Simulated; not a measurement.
Records of electronic-structure calculations.

### Li in Al(111), 2x2: scattering by a point defect

The cell holds 44 atoms: 43 Al and 1 Li. Its edges and angles: a = 5.725 Å, b = 5.725 Å, c = 25.761 Å, α = 86.8°, β = 93.2°, γ = 120.0°. It derives from Al. Regions: lead, 24 atoms (24 Al); scattering region, 20 atoms (19 Al and 1 Li). The structure is stacked along c, and the current runs across the ab planes.

```
method                                                            : plane-wave DFT, PBE, PAW files; relaxation with the lead's layers held; PAW set soft_1 (and 2 further levels or steps)
program                                                           : unnamed code
settings of one run                                               : cutoff 420 eV, 5×5×1 k-mesh, Fermi-Dirac occupations, smearing width 0.1 eV, face Al(111), defect Li, site substitutional, lateral cell 2x2, PAW set soft 1
cost                                                              : 3 runs, 11 min in all on 4 threads of Arm Neoverse V1, shared host (the runs of this entry)
share of channels that pass, rigid                                : 0.825
area resistance, rigid                                            : 0.140 fΩ m²
resistivity per at.% from the area resistance, times 3/4, rigid   : 1.80 µΩ cm
share of channels that pass, relaxed                              : 0.849
area resistance, relaxed                                          : 0.119 fΩ m²
resistivity per at.% from the area resistance, times 3/4, relaxed : 1.53 µΩ cm
```

The plane of defects adds 0.12 fΩ m². Scaled to one atomic per cent that is 2.0 µΩ cm as it stands and 1.5 with the factor 3/4 for isotropic scattering on a spherical Fermi surface; with the reflection in place of the resistance taken as linear in the density it would be 1.3. These are rough estimates of the dilute value, not bounds. One Li in each 2x2 cell reflects 15 % of the lead's channels.

[Logs are printed without paths, hosts, clocks, repeated set-up lines and the standing remarks that a program may print on its own settings, such as how far it seeks lower states.]

[Hosts, paths, dates, database ids (printed as entryN), source tags and the programs' standing remarks are cut or masked in the printed files.]
